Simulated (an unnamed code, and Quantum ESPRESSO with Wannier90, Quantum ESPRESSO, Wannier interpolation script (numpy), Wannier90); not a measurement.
# Do two codes agree on the Hall response of 2H MoBr2 monolayer?

Aim: run one cell of 2H MoBr2 monolayer through two programs and see how far the Hall conductivities agree.

Main program and level: unnamed code, and Quantum ESPRESSO with Wannier90; PBE with U = 1 eV on Mo, plane waves, spinors with spin–orbit coupling; Wannier interpolation.

This is a report of a sequence of runs, with most program output left out.

**1. The structure**

The cell holds 3 atoms: 1 Mo and 2 Br. Its edges and angles: a = 3.491 Å, b = 3.491 Å, c = 16.550 Å, α = 90.0°, β = 90.0°, γ = 120.0°. own sheet built from covalent radii, 13 A of vacuum; start for a relaxation. Vacuum lies along c.

 

**2. Coarse relaxation**

The built sheet is only a guess, so atoms and in-plane cell are relaxed first, cheaply: no spin–orbit coupling and a coarse mesh. The height of the cell is held.

input.yaml reads:

```yaml
crystal:
  lattice:
    - [3.49076, 0.0, 0.0]
    - [-1.74538, 3.023087, 0.0]
    - [0.0, 0.0, 16.55]
  atoms:
    - { symbol: Mo, position: [0.0, 0.0, 0.5], spin: 2.0 }
    - { symbol: Br, position: [0.33333333, 0.66666667, 0.60721453] }
    - { symbol: Br, position: [0.33333333, 0.66666667, 0.39278547] }
magnetization:
  spin_polarized: true
kpoints:
  mp_grid: { grid: [6, 6, 1] }
scf:
  occupations: { method: fermi_dirac, width: 0.05 }
  max_iter: 100
hamiltonian:
  xc: pbe
  hubbard: { sites: [{ species: Mo, l: d, u_eff: 1.0 }] }
relax:
  adjacent_minimum: "off"
  f_tol: 0.05
  max_steps: 40
  cell: { fix: [c, alpha, beta] }
```

Run with:

```
> dft run input.yaml --threads 4 --pin off --max-ram 10240MiB --backend cpu --events-out ev --progress --plain --runs-dir out
```

Run time: 6.7 s. Hardware: 4 threads of Arm Neoverse V2, shared host; peak memory 0.46 GiB.

The steps of the relaxation:

```
step  energy less that of the first step (eV)  largest force component (eV/Å)  pressure (GPa)  volume (Å³)
   1                                   0.0000                          0.1824            0.18       174.65
   2                                  -0.0081                          0.3198            0.42       183.57
   3                                  -0.0210                          0.0214            0.10       180.83
   4                                  -0.0212                          0.0071            0.03       181.36
  5*                                  -0.0215                          0.0071            0.03       181.36
```

Relaxation steps marked * repeat the geometry before them on a plane-wave basis chosen anew for their cell, so energy and pressure can jump there.

Forces are held to the 12 operations that the run works with; a distortion that breaks them can't arise in this run.

```
cell as run  before  after  change
      a (Å)   3.491  3.557  +1.9 %
      b (Å)   3.491  3.557  +1.9 %
```

The atoms that moved most (Å, along periodic axes as changes of fractional coordinates times the final cell, across vacuum about the mean position):

```
atom     dx     dy      dz  length
 Br3  0.000  0.000   0.050   0.050
 Br2  0.000  0.000  -0.050   0.050
```

The relaxed structure:

```cif
data_structure
_symmetry_space_group_name_H-M 'P 1'
_symmetry_Int_Tables_number 1
_cell_length_a 3.5572
_cell_length_b 3.5572
_cell_length_c 16.5500
_cell_angle_alpha 90.000
_cell_angle_beta 90.000
_cell_angle_gamma 120.000
_cell_volume 181.36
loop_
_atom_site_label
_atom_site_type_symbol
_atom_site_fract_x
_atom_site_fract_y
_atom_site_fract_z
_atom_site_occupancy
Mo1 Mo 0.00000 0.00000 0.50000 1
Br2 Br 0.33333 0.66667 0.60417 1
Br3 Br 0.33333 0.66667 0.39583 1
```

**3. Relaxation**

A finer mesh and a tighter force limit finish the relaxation; a new start also renews the basis for the changed cell.

input.yaml, the sections that differ from step 2:

```yaml
crystal:
  lattice:
    - [3.557197861, 0.0, 0.0]
    - [-1.7785989305, 3.0806237139, 0.0]
    - [0.0, 0.0, 16.55]
  atoms:
    - { symbol: Mo, position: [0.0, 0.0, 0.5], spin: 2.0 }
    - { symbol: Br, position: [0.3333333333, 0.6666666667, 0.6041745883] }
    - { symbol: Br, position: [0.3333333333, 0.6666666667, 0.3958254117] }
kpoints:
  mp_grid: { grid: [8, 8, 1] }
relax:
  adjacent_minimum: "off"
  f_tol: 0.01
  max_steps: 60
  cell: { fix: [c, alpha, beta] }
# magnetization, scf, hamiltonian: as in step 2
```

Wall time 6.3 s (4 threads); peak memory 0.47 GiB; 23 s of CPU time.

Little changed from the start: no atom moved by 0.005 Å and no cell edge by 0.1 %.

The relaxations use PAW potentials, the runs below norm-conserving ones.

**4. The state with spin–orbit coupling, the unnamed code**

Without spin–orbit coupling the anomalous Hall conductivity of a collinear magnet vanishes, so the run uses two-component states. It also sets the energy scale for the windows of the Wannier step. With the coupling on, the direction of the moments lowers the symmetry and decides which components may be finite. A path through the zone is solved too, as a test for the model.

Starting order: parallel moments, majority spin along (0.00, 0.00, 1.00).

input.yaml reads:

```yaml
crystal:
  lattice:
    - [3.5563120748, 0.0, 0.0]
    - [-1.7781560374, 3.0798566005, 0.0]
    - [0.0, 0.0, 16.55]
  atoms:
    - { symbol: Mo, position: [0.0, 0.0, 0.5], spin: 2.0, spin_axis: [0.0, 0.0, 1.0] }
    - { symbol: Br, position: [0.3333333333, 0.6666666667, 0.6040819215] }
    - { symbol: Br, position: [0.3333333333, 0.6666666667, 0.3959180785] }
kpoints:
  mp_grid: { grid: [7, 7, 1] }
  band_path:
    path:
      - [0.0, 0.0, 0.0]
      - [0.5, 0.0, 0.0]
      - [0.3333333333, 0.3333333333, 0.0]
      - [0.0, 0.0, 0.0]
    npoints: 15
scf:
  occupations: { method: fermi_dirac, width: 0.05 }
  n_extra_bands: 10
  max_iter: 120
hamiltonian:
  xc: pbe
  pseudopotentials: { kind: nc_fr }
  hubbard: { sites: [{ species: Mo, l: d, u_eff: 1.0 }] }
magnetization:
  noncollinear: true
  spin_orbit: true
basis:
  ecutwfc: 870.0
output:
  write_bands: true
  eigenvalues: true
checkpoint:
  write: ck
```

The job ended after 51 s (4 threads; peak memory 2.3 GiB; 3.3 min of CPU time).

This step gave:

```
Fermi energy  : 1.424 eV
magnetization : 1.995 μB
```

The run ends ferromagnetic, in the typed pattern.

The cutoff lies under the one recommended for these potentials, to save time; total energies need not be converged at it.

**5. Topological invariants**

The run restarts from the converged density, follows the filled states over planes of the zone, and reads parities where the symmetry of the state allows it.

input.yaml, the sections that differ from step 4:

```yaml
kpoints:
  mp_grid: { grid: [7, 7, 1] }
checkpoint:
  read: ck
output:
  topological_invariants: true
# crystal, scf, hamiltonian, magnetization, basis: as in step 4
```

It took 57 s on 4 threads; peak memory 2.3 GiB; 3.4 min of CPU time.

Planes of the zone:

```
normal   place          result
    b3  centre  Chern number 0
```

All planes carry Chern number 0, so the filled bands give no quantised Hall current. But these bands overlap the next ones in energy by 0.32 eV, so the system conducts: the index belongs to the lowest 28 bands, and no quantised response follows.

**6. Overlaps and projections**

The dense sums are done on a tight-binding model made from this coarse mesh. The frozen window covers the Fermi energy, where the model has to be best; the outer window reaches high to give the trial orbitals states to project on.

Trial orbitals: Mo 5s, Mo 4d, Br 4s and Br 4p (28 spinor functions). The windows are counted from the Fermi energy of the run before: outer to 10.0 eV above it, frozen to 1.7 eV.

Edit input.yaml of step 5 so:

```diff
@@ -26,3 +26,12 @@
   read: ck
+  post_process_only: true
 output:
-  topological_invariants: true
+  wannier:
+    kmesh: [5, 5, 1]
+    projections:
+      - { species: Mo, l: s, shell: 5 }
+      - { species: Mo, l: d, shell: 4 }
+      - { species: Br, l: s, shell: 4 }
+      - { species: Br, l: p, shell: 4 }
+    seedname: w
+    disentanglement: { window: [-16.12, 11.43], frozen_window: [-16.12, 3.14] }
```

It took 48 s on 4 threads; peak memory 1.7 GiB; 3.1 min of CPU time.

The run warns that some states missed the solver's threshold; the test on the path below shows whether that reached the model.

The run wrote the overlaps, projections and energies for the next step.

**7. Berry-phase sums**

The Berry curvature peaks sharply where spin–orbit coupling splits states near the Fermi energy, so the sum is repeated on finer meshes, and a temperature smooths the occupation step.

A script picks the subspace from the projections, lowers the spread by a short descent, and takes spin and orbital operators from the orthonormalised projections. Pairs of states closer than 0.02 eV are damped in the spin and orbital sums (the key broadening serves the optics alone). Meshes are rounded to multiples of the Wannier mesh, and the results are averaged over the point group, which imposes its zeros and equalities. The tops of the windows are set anew from the energies on the Wannier mesh. The cell holds 16.6 Å along the normal, vacuum included. Logs give S/cm of that cell; tables and results give the sheet's conductance, and components with a current or field along the normal have no meaning. The axis is that of the majority spin, which the programs print as a positive magnetization.

berry.in reads:

```
seed = w
model = projections
fermi_energy = 1.42368
temperature = 100
threads = 4
electrons = 20
moments = -0.000 -0.000 1.374  -0.000 0.000 0.057  -0.000 -0.000 0.057
meshes = 55 55 1  115 115 1  170 170 1
reduce_mesh = true
outer_window = -16.12 11.05
frozen_window = -16.12 3.39
subspace_iterations = 15
spread_steps = 150
start = atomic
broadening = 0.1
plane = -0.5 -0.5 -0.0  1 0 0  0 1 0
plane_points = 61
node_window = 0.2
node_mesh = 14
tight_binding_limit = true
bands_file = bands.tsv
path = 0 0 0  0.5 0 0  0.33333333 0.33333333 0  0 0 0
check_window = 1.5
```

Run with:

```
> python berry.py berry.in
```

The job ended after 9.5 s (4 threads; peak memory 0.15 GiB; 23 s of CPU time).

The model follows the run's bands within 1.5 eV of the Fermi energy to 16 meV r.m.s. and 52 meV at worst, inside the 50 and 400 meV that were set as limits.

On the meshes from coarse to fine the Hall conductance at 100 K reads -0.614, -0.610 and -0.613 e²/h. The last step changes it by under 1 %, so at the Fermi energy the sum has settled for this model.

On the meshes from coarse to fine the spin Hall component z:xy at 100 K reads 0.274, 0.268 and 0.270 (hbar/e) e²/h. The last step changes it by under 1 %, so at the Fermi energy the sum has settled for this model.

T = 100 K, mesh [170, 170, 1]. Anomalous Hall conductivity, xy against shift of the Fermi energy, zero at the neutral filling:

shift of the Fermi energy (eV), anomalous Hall conductivity, xy (e²/h) and a bar from the least value:
```
    -1.50       0.00 ###################
    -1.40       0.00 ###################
    -1.30       0.00 ###################
    -1.20       0.00 ###################
    -1.10      -0.02 ##################
    -1.00      -0.01 ##################
    -0.90      -0.06 ##################
    -0.80      -0.04 ##################
    -0.65      -0.98 ########
    -0.55      -1.43 ####
    -0.45      -1.13 #######
    -0.35      -0.59 ############
    -0.25      -0.16 #################
    -0.15      -0.15 #################
    -0.05      -0.38 ###############
     0.00      -0.61 ############
     0.05      -0.75 ###########
     0.15      -0.79 ##########
     0.25      -0.48 ##############
     0.35      -0.35 ###############
     0.45      -0.31 ###############
     0.55      -0.33 ###############
     0.65      -0.38 ###############
     0.80      -1.38 ####
     0.90      -1.79 
     1.00      -0.54 #############
     1.10       1.10 ##############################
     1.20       0.52 ########################
     1.30       0.14 ####################
     1.40       0.05 ###################
     1.50       0.01 ###################
```

T = 100 K, mesh [170, 170, 1]. Table of spin Hall conductivity, z:xy by shift of the Fermi energy, zero at the neutral filling:

```
shift of the Fermi energy (eV)  spin Hall conductivity, z:xy ((hbar/e) e²/h)
                         -1.50                                         0.009
                         -1.40                                         0.009
                         -1.30                                         0.009
                         -1.20                                         0.009
                         -1.10                                         0.002
                         -1.00                                        -0.034
                         -0.90                                        -0.056
                         -0.80                                        -0.045
                         -0.65                                         0.397
                         -0.55                                         0.569
                         -0.45                                         0.427
                         -0.35                                         0.155
                         -0.25                                        -0.067
                         -0.15                                        -0.075
                         -0.05                                         0.115
                          0.00                                          0.27
                          0.05                                          0.34
                          0.15                                         0.361
                          0.25                                         0.219
                          0.35                                         0.156
                          0.45                                         0.132
                          0.55                                         0.133
                          0.65                                         0.141
                          0.80                                         0.602
                          0.90                                          1.38
                          1.00                                         0.317
                          1.10                                        -0.187
                          1.20                                        -0.044
                          1.30                                         0.049
                          1.40                                         0.021
                          1.50                                         0.002
```

**8. The state with spin–orbit coupling, Quantum ESPRESSO**

The second program starts from the same cell and the same pattern of moments (typed as fractions of the valence charge, somewhat larger).

Starting order: parallel moments, majority spin along (0.00, 0.00, 1.00).

scf.in reads:

```
&control
  calculation = 'scf', prefix = 'w', outdir = './tmp', pseudo_dir = './pseudo'
/
&system
  ibrav = 0, nat = 3, ntyp = 2
  ecutwfc = 68
  occupations = 'smearing', smearing = 'fd', degauss = 0.003675
  nbnd = 39
  noncolin = .true., lspinorb = .true.
  starting_magnetization(1) = 0.214, angle1(1) = 0.0000, angle2(1) = 0.0000
/
&electrons
  conv_thr = 1e-09, mixing_beta = 0.4, mixing_mode = 'local-TF', electron_maxstep = 100
/
CELL_PARAMETERS angstrom
 3.55631207 0.00000000 0.00000000
 -1.77815604 3.07985660 0.00000000
 0.00000000 0.00000000 16.55000000
ATOMIC_SPECIES
 Mo 1.0 Mo.upf
 Br 1.0 Br.upf
ATOMIC_POSITIONS crystal
 Mo 0.00000000 -0.00000000 0.50000000
 Br 0.33333333 0.66666667 0.60408192
 Br 0.33333333 0.66666667 0.39591808
K_POINTS automatic
 9 9 1 0 0 0
HUBBARD ortho-atomic
 U Mo-4d 1.0
```

Run with:

```
> OMP_NUM_THREADS=1 mpirun -n 4 pw.x -nk 4 -in scf.in > scf.out
```

Numbers from this step:

```
Fermi energy           : 1.434 eV
magnetization          : 0, 0, 2 μB
absolute magnetization : 2.04 μB
```

The run ends ferromagnetic, in the typed pattern.

**9. Non-self-consistent run**

This interface needs every point of a uniform mesh, without symmetry, and many empty states for the outer window.

nscf.in reads:

```
&control
  calculation = 'nscf', prefix = 'w', outdir = './tmp', pseudo_dir = './pseudo', verbosity = 'low'
/
&system
  ibrav = 0, nat = 3, ntyp = 2
  ecutwfc = 68
  occupations = 'smearing', smearing = 'fd', degauss = 0.003675
  nbnd = 102
  noncolin = .true., lspinorb = .true.
  starting_magnetization(1) = 0.214, angle1(1) = 0.0000, angle2(1) = 0.0000
  nosym = .true., noinv = .true.
/
&electrons
  conv_thr = 1e-09, mixing_beta = 0.4, mixing_mode = 'local-TF', electron_maxstep = 100, diago_full_acc = .true.
/
CELL_PARAMETERS angstrom
 3.55631207 0.00000000 0.00000000
 -1.77815604 3.07985660 0.00000000
 0.00000000 0.00000000 16.55000000
ATOMIC_SPECIES
 Mo 1.0 Mo.upf
 Br 1.0 Br.upf
ATOMIC_POSITIONS crystal
 Mo 0.00000000 -0.00000000 0.50000000
 Br 0.33333333 0.66666667 0.60408192
 Br 0.33333333 0.66666667 0.39591808
K_POINTS crystal
25
 0.0000000000 0.0000000000 0.0000000000 0.04000000
 0.0000000000 0.2000000000 0.0000000000 0.04000000
 0.0000000000 0.4000000000 0.0000000000 0.04000000
 ... (the rest of the uniform mesh)
HUBBARD ortho-atomic
 U Mo-4d 1.0
```

Run with:

```
> OMP_NUM_THREADS=1 mpirun -n 4 pw.x -nk 4 -in nscf.in > nscf.out
```

**10. The interface to Wannier90**

Overlaps between neighbouring points give spreads and the position operator; the spin matrices serve the spin current.

pw2wan.in reads:

```
&inputpp
  outdir = './tmp', prefix = 'w', seedname = 'w'
  write_mmn = .true., write_amn = .true., write_spn = .true., spn_formatted = .true.
/
```

Run with:

```
> OMP_NUM_THREADS=1 mpirun -n 4 pw2wannier90.x -in pw2wan.in > pw2wannier90.out
```

**11. Wannier90**

The subspace is chosen for smoothness across the zone with the frozen states kept; with no localisation steps the functions are the projections of the trial orbitals on that subspace.

w.win reads:

```
num_wann = 28
num_bands = 94
exclude_bands = 1-8
dis_win_max = 20.23
dis_froz_max = 3.39
dis_num_iter = 40
dis_conv_tol = 1e-7
dis_mix_ratio = 0.8
num_iter = 0
conv_tol = 1e-6
conv_window = 4
num_print_cycles = 50
guiding_centres = true
spinors = true
spn_formatted = true
write_u_matrices = true
begin projections
f=0.000000,-0.000000,0.500000:s;d
f=0.333333,0.666667,0.604082:s;p
f=0.333333,0.666667,0.395918:s;p
end projections
begin unit_cell_cart
ang
 3.55631207 0.00000000 0.00000000
 -1.77815604 3.07985660 0.00000000
 0.00000000 0.00000000 16.55000000
end unit_cell_cart
begin atoms_frac
Mo 0.00000000 -0.00000000 0.50000000
Br 0.33333333 0.66666667 0.60408192
Br 0.33333333 0.66666667 0.39591808
end atoms_frac
mp_grid = 5 5 1
begin kpoints
 0.0000000000 0.0000000000 0.0000000000
 0.0000000000 0.2000000000 0.0000000000
 0.0000000000 0.4000000000 0.0000000000
 ... (the rest of the uniform mesh)
end kpoints
```

Run with:

```
> OMP_NUM_THREADS=1 mpirun -n 4 wannier90.x w > wannier90.out
```

Wannier90's subspace iteration was stopped at its cap, which is common practice; the check of the interpolation is the first test of the model.

Read from the output:

```yaml
gauge_invariant_spread: 34.51 Å²
diagonal_spread: 0.05233 Å²
off_diagonal_spread: 9.126 Å²
total_spread: 43.69 Å²
```

Interpolated by postw90 (geninterp) along a path through the zone, the model misses the run's bands near the Fermi energy by 18 meV r.m.s. (91 meV at most).

(Part 1 of 2 ends here.)

[Logs and program files are shortened in this print: banners, set-up blocks, solver, clock and traceback lines can be left out without a mark of their own.]

[Logs are printed without paths, hosts, clocks, repeated set-up lines and the standing remarks that a program may print on its own settings, such as how far it seeks lower states.]

[Hosts, paths, dates, database ids (printed as entryN), source tags and the programs' standing remarks are cut or masked in the printed files.]

[Where a cell is said to come from a database of computed structures, the database is the Materials Project.]

[Lattice constants of own cells that a recipe calls measured were typed without a cited source.]

[This study's Quantum ESPRESSO runs used version 7.5.]
